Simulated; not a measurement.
# OH on Li(110): change of the work function, part 2 of 6

How does OH on the hollow site change the work function of Li(110) as the layer fills?

Plane-wave DFT, LDA, built-in PAW.

So far, work function, upper face (eV): step 2 (the clean slab) 3.30.

**3. The covered slab, k-mesh 4×4×1, coverage 0.111 ML**

System of this step: OH/Li(110). The cell holds 38 atoms: 36 Li, 1 O and 1 H. Its edges and angles: a = 9.067 Å, b = 9.067 Å, c = 27.019 Å, α = 90.0°, β = 90.0°, γ = 70.5°. Vacuum lies along c.

The clean slab as it ended is repeated in the plane and the adsorbate is set on one face; the cell's size fixes the coverage, and the k-mesh shrinks with it to keep the sampling density about even. Adsorbate and upper layers relax, since the dipole depends on the height.

File input.yaml:

```yaml
crystal:
  lattice:
    - [7.4034079989, -5.235, 0.0]
    - [7.4034079989, 5.235, 0.0]
    - [0.0, 0.0, 27.0185684537]
  atoms:
    - { symbol: Li, position: [0.0, 0.0, 0.3331042507] }
    - { symbol: Li, position: [0.1666666667, 0.1666666667, 0.4244415349] }
    - { symbol: Li, position: [0.0, 0.0, 0.5112959567] }
    - { symbol: Li, position: [0.1666666667, 0.1666666667, 0.5945963086] }
    - { symbol: Li, position: [0.0, 0.3333333333, 0.3331042507] }
    - { symbol: Li, position: [0.1666666667, 0.5, 0.4244415349] }
    - { symbol: Li, position: [0.0, 0.3333333333, 0.5112959567] }
    - { symbol: Li, position: [0.1666666667, 0.5, 0.5945963086] }
    - { symbol: Li, position: [0.0, 0.6666666667, 0.3331042507] }
    - { symbol: Li, position: [0.1666666667, 0.8333333333, 0.4244415349] }
    - { symbol: Li, position: [0.0, 0.6666666667, 0.5112959567] }
    - { symbol: Li, position: [0.1666666667, 0.8333333333, 0.5945963086] }
    - { symbol: Li, position: [0.3333333333, 0.0, 0.3331042507] }
    - { symbol: Li, position: [0.5, 0.1666666667, 0.4244415349] }
    - { symbol: Li, position: [0.3333333333, 0.0, 0.5112959567] }
    - { symbol: Li, position: [0.5, 0.1666666667, 0.5945963086] }
    - { symbol: Li, position: [0.3333333333, 0.3333333333, 0.3331042507] }
    - { symbol: Li, position: [0.5, 0.5, 0.4244415349] }
    - { symbol: Li, position: [0.3333333333, 0.3333333333, 0.5112959567] }
    - { symbol: Li, position: [0.5, 0.5, 0.5945963086] }
    - { symbol: Li, position: [0.3333333333, 0.6666666667, 0.3331042507] }
    - { symbol: Li, position: [0.5, 0.8333333333, 0.4244415349] }
    - { symbol: Li, position: [0.3333333333, 0.6666666667, 0.5112959567] }
    - { symbol: Li, position: [0.5, 0.8333333333, 0.5945963086] }
    - { symbol: Li, position: [0.6666666667, 0.0, 0.3331042507] }
    - { symbol: Li, position: [0.8333333333, 0.1666666667, 0.4244415349] }
    - { symbol: Li, position: [0.6666666667, 0.0, 0.5112959567] }
    - { symbol: Li, position: [0.8333333333, 0.1666666667, 0.5945963086] }
    - { symbol: Li, position: [0.6666666667, 0.3333333333, 0.3331042507] }
    - { symbol: Li, position: [0.8333333333, 0.5, 0.4244415349] }
    - { symbol: Li, position: [0.6666666667, 0.3333333333, 0.5112959567] }
    - { symbol: Li, position: [0.8333333333, 0.5, 0.5945963086] }
    - { symbol: Li, position: [0.6666666667, 0.6666666667, 0.3331042507] }
    - { symbol: Li, position: [0.8333333333, 0.8333333333, 0.4244415349] }
    - { symbol: Li, position: [0.6666666667, 0.6666666667, 0.5112959567] }
    - { symbol: Li, position: [0.8333333333, 0.8333333333, 0.5945963086] }
    - { symbol: O, position: [0.28, 0.28, 0.6306243975] }
    - { symbol: H, position: [0.28, 0.28, 0.6668957493] }
kpoints:
  mp_grid: { grid: [4, 4, 1] }
hamiltonian:
  xc: lda
scf:
  occupations: { method: fermi_dirac, width: 0.1 }
  convergence: { dr2_threshold: 1.0e-08 }
efield:
  axis: 3
  dipole_correction: true
  ramp_position: 0.97
  ramp_width: 0.06
relax:
  f_tol: 0.02
  max_steps: 60
  constraints:
    - { sites: [0, 1, 4, 5, 8, 9, 12, 13, 16, 17, 20, 21, 24, 25, 28, 29, 32, 33] }
output:
  bader: true
  write_potential: true
  write_density: true
  volumetric_format: npy
```

Command:

```sh
dft run input.yaml --threads 4 --pin off --max-ram 6144MiB --backend cpu --events-out ev --progress --plain --runs-dir out
```

Numbers of over 12 decimals in the logs are rounded to 6 here.

The log of the run:

```text
[...]
Crystal: 38 atoms, lattice volume = 2094.309 Å³
Basis set: ecut = 420 eV, 40875 PW (Γ)
Bands: 96, of which v1, the nominal top of the filled ones, is band 58 counted from 1 (57 counted from 0)
Symmetry: 2 space group operations
[...]
k-points: 7 of 16 (time reversal used)
[...]
SCF iter   1: F=—  HF=-7826.748468 eV  |F-HF|=—  |Δ(HF+E_count)|=         —  Δρ=2.85e-3  dr2=9.69e-2  ethr=1.77e-3  p=0.109 e·Å  D=9.41e-3 V/Å  ΔV_dip=-0.25 eV  dr2_dipole=3.03e-3  V_vac-E_F(+/−)=3.03/3.28 eV  ⟨swp⟩=12.9  Hψ=4390  notcnv=0  defer=33
[...]
SCF iter   8: F=-7826.585497 eV  HF=-7826.585497 eV  |F-HF|=5.05e-9  |Δ(HF+E_count)|=   4.52e-8  Δρ=2.51e-7  dr2=3.64e-9  ethr=8.70e-12  p=0.132 e·Å  D=1.14e-2 V/Å  ΔV_dip=-0.31 eV  dr2_dipole=2.65e-11  V_vac-E_F(+/−)=3.08/3.38 eV  ⟨swp⟩=8.7  Hψ=3056  notcnv=0
SCF 1 converged in 8 iterations: F = -7826.585497 eV  dr2 = 3.64e-9
[...]
relax step   1: F+E_penalty+E_count = -7826.58549652 eV  Δ(F+E_penalty+E_count) = +0.000e0 eV  max|allowed force component| = 7.288e-1 eV/Å  Δτ_max = 0.0000 Å  (8 SCF iters, accepted)
[...]
SCF iter   9: F=-7827.000764 eV  HF=-7827.000764 eV  |F-HF|=3.56e-10  |Δ(HF+E_count)|=   8.90e-9  Δρ=2.12e-7  dr2=1.34e-9  ethr=8.70e-12  p=0.161 e·Å  D=1.40e-2 V/Å  ΔV_dip=-0.38 eV  dr2_dipole=2.78e-11  V_vac-E_F(+/−)=3.01/3.38 eV  ⟨swp⟩=7.9  Hψ=2836  notcnv=0
SCF 2 converged in 9 iterations: F = -7827.000764 eV  dr2 = 1.34e-9
relax step   2: F+E_penalty+E_count = -7827.00076364 eV  Δ(F+E_penalty+E_count) = -4.153e-1 eV  max|allowed force component| = 5.881e-1 eV/Å  Δτ_max = 0.1933 Å  (9 SCF iters, accepted)
SCF iter   1: F=—  HF=-7827.145733 eV  |F-HF|=—  |Δ(HF+E_count)|=         —  Δρ=3.73e-3  dr2=3.50e-1  ethr=2.44e-3  p=0.161 e·Å  D=1.40e-2 V/Å  ΔV_dip=-0.38 eV  dr2_dipole=8.45e-3  V_vac-E_F(+/−)=3.00/3.38 eV  ⟨swp⟩=3.1  Hψ=1712  notcnv=0  defer=44
[...]
SCF iter   8: F=-7827.060943 eV  HF=-7827.060943 eV  |F-HF|=2.13e-9  |Δ(HF+E_count)|=   3.18e-8  Δρ=3.72e-7  dr2=4.25e-9  ethr=8.70e-12  p=0.188 e·Å  D=1.63e-2 V/Å  ΔV_dip=-0.44 eV  dr2_dipole=1.24e-10  V_vac-E_F(+/−)=2.95/3.39 eV  ⟨swp⟩=8.0  Hψ=3025  notcnv=0
SCF 3 converged in 8 iterations: F = -7827.060943 eV  dr2 = 4.25e-9
[...]
relax step   3: F+E_penalty+E_count = -7827.06094299 eV  Δ(F+E_penalty+E_count) = -6.018e-2 eV  max|allowed force component| = 5.123e-1 eV/Å  Δτ_max = 0.1837 Å  (8 SCF iters, accepted)
[...]
relax step   4: F+E_penalty+E_count = -7827.10433230 eV  Δ(F+E_penalty+E_count) = -4.339e-2 eV  max|allowed force component| = 2.630e-1 eV/Å  Δτ_max = 0.2000 Å  (8 SCF iters, accepted)
[...]
relax step   5: F+E_penalty+E_count = -7827.11868109 eV  Δ(F+E_penalty+E_count) = -1.435e-2 eV  max|allowed force component| = 3.558e-2 eV/Å  Δτ_max = 0.0922 Å  (8 SCF iters, accepted)
SCF iter   1: F=—  HF=-7827.121404 eV  |F-HF|=—  |Δ(HF+E_count)|=         —  Δρ=4.90e-4  dr2=6.35e-3  ethr=6.17e-5  p=0.184 e·Å  D=1.59e-2 V/Å  ΔV_dip=-0.43 eV  dr2_dipole=4.65e-5  V_vac-E_F(+/−)=2.95/3.38 eV  ⟨swp⟩=3.0  Hψ=1196  notcnv=0  defer=64
[...]
SCF iter   8: F=-7827.120190 eV  HF=-7827.120190 eV  |F-HF|=5.48e-10  |Δ(HF+E_count)|=   1.73e-8  Δρ=3.16e-7  dr2=2.48e-9  ethr=8.70e-12  p=0.185 e·Å  D=1.60e-2 V/Å  ΔV_dip=-0.43 eV  dr2_dipole=5.18e-11  V_vac-E_F(+/−)=2.95/3.38 eV  ⟨swp⟩=8.0  Hψ=2874  notcnv=0
SCF 6 converged in 8 iterations: F = -7827.120190 eV  dr2 = 2.48e-9
relax step   6: F+E_penalty+E_count = -7827.12018979 eV  Δ(F+E_penalty+E_count) = -1.509e-3 eV  max|allowed force component| = 5.161e-3 eV/Å  Δτ_max = 0.0261 Å  (8 SCF iters, accepted)
NSCF: frozen V_eff on 7 k-points
[...]
WARN: The output density's exchange-correlation potential varies sharply where the density is thin. Do not read a vacuum level from v_tot or v_xc, or from such a field of the output density. On a cell that repeats whose density bears no net charge and no dipole along the vacuum's axis use v_es (v_loc + v_h of the components); under efield.dipole_correction with no amplitude use v_es + v_field, which holds any externa [...]
SCF converged after 8 iterations
Free energy (F): -7827.120190 eV
[...]
Internal energy: -7826.486887 eV  (E = F + TS)
E sigma→0 (E₀):  -7826.803539 eV
Entropy (-TS):   -0.633302 eV (-16.666 meV/atom)
Fermi energy:    -1.588148 eV
Dipole field:    D = 0.015979 V/Å  (p = 0.184944 e·Å, saw-weighted, corrected)
Work function:   Φ+ = 2.9530 eV   Φ− = 3.3847 eV
[...]
--- Forces (eV/Å), atoms counted from 1 ---
  atom   1  Li     0.00507680     0.00000000     0.14291588
  atom   2  Li     0.00759476     0.00000000    -0.19539245
  atom   3  Li     0.00108745     0.00000000     0.00067507
  atom   4  Li    -0.00065825     0.00000000    -0.00257593
  atom   5  Li     0.00231607    -0.00061172     0.13881844
  atom   6  Li    -0.00767048     0.02271677    -0.17810951
  atom   7  Li    -0.00020827    -0.00110677    -0.00019396
  atom   8  Li    -0.00114789     0.00194731    -0.00059654
  atom   9  Li    -0.00096243    -0.00414594     0.14699121
  atom  10  Li    -0.00413578    -0.00714886    -0.15332484
  atom  11  Li     0.00188603     0.00051473    -0.00109766
  atom  12  Li    -0.00516054     0.00312256     0.00014926
  atom  13  Li     0.00231607     0.00061172     0.13881844
  atom  14  Li    -0.00767048    -0.02271677    -0.17810951
  atom  15  Li    -0.00020827     0.00110677    -0.00019396
  atom  16  Li    -0.00114789    -0.00194731    -0.00059654
  atom  17  Li     0.00030865     0.00000000     0.14314274
  atom  18  Li     0.00607586     0.00000000    -0.18987327
  atom  19  Li     0.00076766     0.00000000     0.00100338
  atom  20  Li     0.00005559     0.00000000    -0.00079502
  atom  21  Li    -0.00277522    -0.00080580     0.14238082
  atom  22  Li     0.00134638     0.02998951    -0.12794937
  atom  23  Li     0.00101539    -0.00073812     0.00041937
  atom  24  Li     0.00235000    -0.00441710     0.00041123
  atom  25  Li    -0.00096243     0.00414594     0.14699121
  atom  26  Li    -0.00413578     0.00714886    -0.15332484
  atom  27  Li     0.00188603    -0.00051473    -0.00109766
  atom  28  Li    -0.00516054    -0.00312256     0.00014926
  atom  29  Li    -0.00277522     0.00080580     0.14238082
  atom  30  Li     0.00134638    -0.02998951    -0.12794937
  atom  31  Li     0.00101539     0.00073812     0.00041937
  atom  32  Li     0.00235000     0.00441710     0.00041123
  atom  33  Li    -0.00224915     0.00000000     0.15333759
  atom  34  Li     0.00519536     0.00000000     0.00402886
  atom  35  Li     0.00326848     0.00000000    -0.00186777
  atom  36  Li     0.00031378     0.00000000     0.00380349
  atom  37  O      0.00122156     0.00000000     0.00246272
  atom  38  H     -0.00176347     0.00000000     0.00295673
  max |Σ_I F_I| component: 3.81e-4 eV/Å
--- Band table (eV; the first three rows and the last of 7) ---
  k-point 0: bands = [... 54 lower, -2.1465, -1.8884, -1.7440, -1.7281, -1.6816, -1.5090, -1.1399, -1.0416, ... 34 higher]
  k-point 1: bands = [... 54 lower, -1.9758, -1.8211, -1.7549, -1.6972, -1.5900, -1.4616, -1.3573, -1.1715, ... 34 higher]
  k-point 2: bands = [... 54 lower, -1.7384, -1.6966, -1.6132, -1.5846, -1.5587, -1.5457, -1.4717, -1.3854, ... 34 higher]
  k-point 6: bands = [... 54 lower, -1.8698, -1.8506, -1.3806, -1.3711, -1.3217, -1.3153, -1.3091, -1.2378, ... 34 higher]
--- Relaxed structure (6 steps of the walk, 6 accepted, 0 SCFs on fresh bases) ---
  F+E_penalty+E_count = -7827.12018979 eV   max|allowed force component| = 5.161e-3 eV/Å
  atoms:
    - { symbol: Li, position: [0.0, 0.0, 0.333104] }
    - { symbol: Li, position: [0.166667, 0.166667, 0.424442] }
    - { symbol: Li, position: [-0.00563962, -0.00563962, 0.509970] }
    - { symbol: Li, position: [0.173406, 0.173406, 0.603781] }
    - { symbol: Li, position: [0.0, 0.333333, 0.333104] }
    - { symbol: Li, position: [0.1666666667, 0.5, 0.424442] }
    - { symbol: Li, position: [0.00182346, 0.319493, 0.510332] }
    - { symbol: Li, position: [0.188308, 0.470545, 0.603719] }
    - { symbol: Li, position: [0.0, 0.6666666667, 0.333104] }
    - { symbol: Li, position: [0.166667, 0.833333, 0.424442] }
    - { symbol: Li, position: [0.014922, 0.649549, 0.514422] }
    - { symbol: Li, position: [0.169837, 0.825626, 0.591281] }
    - { symbol: Li, position: [0.333333, 0.0, 0.333104] }
    - { symbol: Li, position: [0.5, 0.1666666667, 0.424442] }
    - { symbol: Li, position: [0.319493, 0.00182346, 0.510332] }
    - { symbol: Li, position: [0.470545, 0.188308, 0.603719] }
    - { symbol: Li, position: [0.333333, 0.333333, 0.333104] }
    - { symbol: Li, position: [0.500000, 0.500000, 0.424442] }
    - { symbol: Li, position: [0.335512, 0.335512, 0.507538] }
    - { symbol: Li, position: [0.508781, 0.508781, 0.590849] }
    - { symbol: Li, position: [0.333333, 0.6666666667, 0.333104] }
    - { symbol: Li, position: [0.5, 0.833333, 0.424442] }
    - { symbol: Li, position: [0.338252, 0.664808, 0.508976] }
    - { symbol: Li, position: [0.503956, 0.835044, 0.591013] }
    - { symbol: Li, position: [0.6666666667, 0.0, 0.333104] }
    - { symbol: Li, position: [0.833333, 0.166667, 0.424442] }
    - { symbol: Li, position: [0.649549, 0.014922, 0.514422] }
    - { symbol: Li, position: [0.825626, 0.169837, 0.591281] }
    - { symbol: Li, position: [0.6666666667, 0.333333, 0.333104] }
    - { symbol: Li, position: [0.833333, 0.5, 0.424442] }
    - { symbol: Li, position: [0.664808, 0.338252, 0.508976] }
    - { symbol: Li, position: [0.835044, 0.503956, 0.591013] }
    - { symbol: Li, position: [0.6666666667, 0.6666666667, 0.333104] }
    - { symbol: Li, position: [0.833333, 0.833333, 0.424442] }
    - { symbol: Li, position: [0.670683, 0.670683, 0.509040] }
    - { symbol: Li, position: [0.834017, 0.834017, 0.593186] }
    - { symbol: O, position: [0.283371, 0.283371, 0.633649] }
    - { symbol: H, position: [0.285262, 0.285262, 0.669615] }
--- Bader charges: 38 sites ---
  site symbol  charge [e]  shift [e] shared [e]
     0     Li      0.7151     0.0045    -0.0562
     1     Li      0.7548     0.0011     0.0475
     2     Li      0.7508     0.0010     0.1332
     3     Li      0.6661     0.0004     0.4022
     4     Li      0.7136     0.0040    -0.0572
     5     Li      0.7547     0.0010     0.0474
     6     Li      0.7484     0.0009     0.0287
     7     Li      0.4635     0.0001     0.3269
     8     Li      0.7143     0.0037    -0.0513
     9     Li      0.7555     0.0010     0.0476
    10     Li      0.7594     0.0008     0.2140
    11     Li      0.7186     0.0025     0.0148
    12     Li      0.7136     0.0040    -0.0572
    13     Li      0.7547     0.0010     0.0474
    14     Li      0.7484     0.0009     0.0287
    15     Li      0.4635     0.0001     0.3270
    16     Li      0.7163     0.0038    -0.0429
    17     Li      0.7559     0.0009     0.0475
    18     Li      0.7442     0.0007    -0.0411
    19     Li      0.7191     0.0016    -0.0528
    20     Li      0.7134     0.0045    -0.0583
    21     Li      0.7560     0.0010     0.0573
    22     Li      0.7518     0.0008     0.0393
    23     Li      0.7121     0.0017    -0.1918
    24     Li      0.7143     0.0037    -0.0513
    25     Li      0.7555     0.0010     0.0476
    26     Li      0.7594     0.0008     0.2140
    27     Li      0.7186     0.0025     0.0148
    28     Li      0.7134     0.0045    -0.0583
    29     Li      0.7560     0.0010     0.0573
    30     Li      0.7518     0.0008     0.0393
    31     Li      0.7121     0.0017    -0.1918
    32     Li      0.7146     0.0039    -0.0445
    33     Li      0.7607     0.0010     0.0737
    34     Li      0.7524     0.0009     0.0262
    35     Li      0.7094     0.0023    -0.2772
    36      O     -1.5959     0.0001    -1.5961
    37      H      0.5603     0.0019     0.5455
  maxima off the nuclei: 27, with 24.8460 electrons
  on the straight line to a nucleus their density falls by 5.9e-3 to 4.6e-2 of itself; PAW files or a low cutoff
  can make one that falls by little (a run on other files and one at a higher cutoff tell): if they did, read the shared
  charge, to which what the maxima have on the atom's side is counted
  estimated error of the sums over rays = 7.6e-4 e
```

Elapsed: 17 min, on 4 threads of Arm Neoverse N1, shared host; peak memory 3.8 GiB; 58 min of CPU time.

This run has no spin polarisation although its electron count is odd.

Relaxation path:

| step | energy less that of the first step (eV) | largest force component (eV/Å) |
| --- | --- | --- |
| 1 | 0.0000 | 0.7288 |
| 2 | -0.4153 | 0.5881 |
| 3 | -0.4754 | 0.5123 |
| 4 | -0.5188 | 0.2630 |
| 5 | -0.5332 | 0.0356 |
| 6 | -0.5347 | 0.0052 |

Forces are held to the 2 operations that the run works with; a distortion that breaks them can't arise in this run.

The atoms that moved most (Å):

| atom | dx | dy | dz | length |
| --- | --- | --- | --- | --- |
| Li8 | -0.058 | -0.267 | 0.246 | 0.368 |
| Li16 | -0.058 | 0.267 | 0.246 | 0.368 |
| Li4 | 0.100 | 0.000 | 0.248 | 0.267 |
| Li11 | -0.016 | -0.168 | 0.084 | 0.188 |
| Li27 | -0.016 | 0.168 | 0.084 | 0.188 |
| Li20 | 0.130 | 0.000 | -0.101 | 0.165 |
| Li7 | -0.089 | -0.082 | -0.026 | 0.124 |
| Li15 | -0.089 | 0.082 | -0.026 | 0.124 |

The relaxed structure:

```xyz
38
Lattice="7.4034 -5.2350 0.0000 7.4034 5.2350 0.0000 0.0000 0.0000 27.0186" Properties=species:S:1:pos:R:3
Li    0.0000    0.0000    9.0000
Li    2.4678    0.0000   11.4678
Li   -0.0835    0.0000   13.7786
Li    2.5676    0.0000   16.3133
Li    2.4678    1.7450    9.0000
Li    4.9356    1.7450   11.4678
Li    2.3788    1.6630   13.7884
Li    4.8778    1.4775   16.3116
Li    4.9356    3.4900    9.0000
Li    7.4034    3.4900   11.4678
Li    4.9194    3.3223   13.8989
Li    7.3698    3.4331   15.9756
Li    2.4678   -1.7450    9.0000
Li    4.9356   -1.7450   11.4678
Li    2.3788   -1.6630   13.7884
Li    4.8778   -1.4775   16.3116
Li    4.9356    0.0000    9.0000
Li    7.4034    0.0000   11.4678
Li    4.9679    0.0000   13.7130
Li    7.5334    0.0000   15.9639
Li    7.4034    1.7450    9.0000
Li    9.8712    1.7450   11.4678
Li    7.4261    1.7095   13.7518
Li    9.9132    1.7332   15.9683
Li    4.9356   -3.4900    9.0000
Li    7.4034   -3.4900   11.4678
Li    4.9194   -3.3223   13.8989
Li    7.3698   -3.4331   15.9756
Li    7.4034   -1.7450    9.0000
Li    9.8712   -1.7450   11.4678
Li    7.4261   -1.7095   13.7518
Li    9.9132   -1.7332   15.9683
Li    9.8712    0.0000    9.0000
Li   12.3390    0.0000   11.4678
Li    9.9307    0.0000   13.7535
Li   12.3491    0.0000   16.0270
O     4.1958    0.0000   17.1203
H     4.2238    0.0000   18.0920
```

This step gave:

```yaml
energy_at_zero_smearing: -7826.8035 eV
work_function_upper_face: 2.953 eV
work_function_lower_face: 3.385 eV
dipole_along_the_normal: 0.1849 e·Å
step_between_the_vacuum_levels: -0.4317 eV
```

Running mean over 2.468 Å of the planar mean; the ramp of the sawtooth is left out. The electron's electrostatic potential energy less the Fermi level by z:

| z (Å) | electron's electrostatic potential energy less the Fermi level (eV) |
| --- | --- |
| 3.5 | 3.38 |
| 4.0 | 3.38 |
| 4.5 | 3.38 |
| 5.0 | 3.37 |
| 5.5 | 3.33 |
| 6.0 | 3.26 |
| 6.5 | 3.07 |
| 7.0 | 2.64 |
| 7.5 | 1.66 |
| 8.0 | 0.205 |
| 8.5 | -0.634 |
| 9.0 | -0.794 |
| 9.5 | -0.697 |
| 10.0 | -0.568 |
| 10.5 | -0.494 |
| 11.0 | -0.476 |
| 11.5 | -0.509 |
| 12.0 | -0.621 |
| 12.5 | -0.814 |
| 13.0 | -0.696 |
| 13.5 | -0.511 |
| 14.0 | -0.537 |
| 14.5 | -0.787 |
| 15.0 | -0.964 |
| 15.5 | -0.859 |
| 16.0 | -0.936 |
| 16.5 | -0.893 |
| 17.0 | -0.289 |
| 17.5 | 0.954 |
| 18.0 | 1.97 |
| 18.5 | 2.51 |
| 19.0 | 2.76 |
| 19.5 | 2.88 |
| 20.0 | 2.93 |
| 20.5 | 2.94 |
| 21.0 | 2.95 |
| 21.5 | 2.95 |
| 22.0 | 2.95 |
| 22.5 | 2.95 |
| 23.0 | 2.95 |
| 23.5 | 2.95 |

The relaxation took 6 steps and lowered the energy by 0.53 eV; the largest force on the free atoms ends at 0.0052 eV/Å.

The covered face has 2.95 eV, -0.35 eV against the clean one; the bare back face has moved by -0.00 eV, a measure of how thin the slab is.

[end of part 2 of 6]

[Logs are printed without paths, hosts, clocks, repeated set-up lines and the standing remarks that a program may print on its own settings, such as how far it seeks lower states.]

[Hosts, paths, dates, database ids (printed as entryN), source tags and the programs' standing remarks are cut or masked in the printed files.]

[Maps of the electrostatic potential energy from the program leave out the sawtooth potential of an applied field or a dipole correction, so their vacuum need not be flat; planar profiles and work functions include it.]
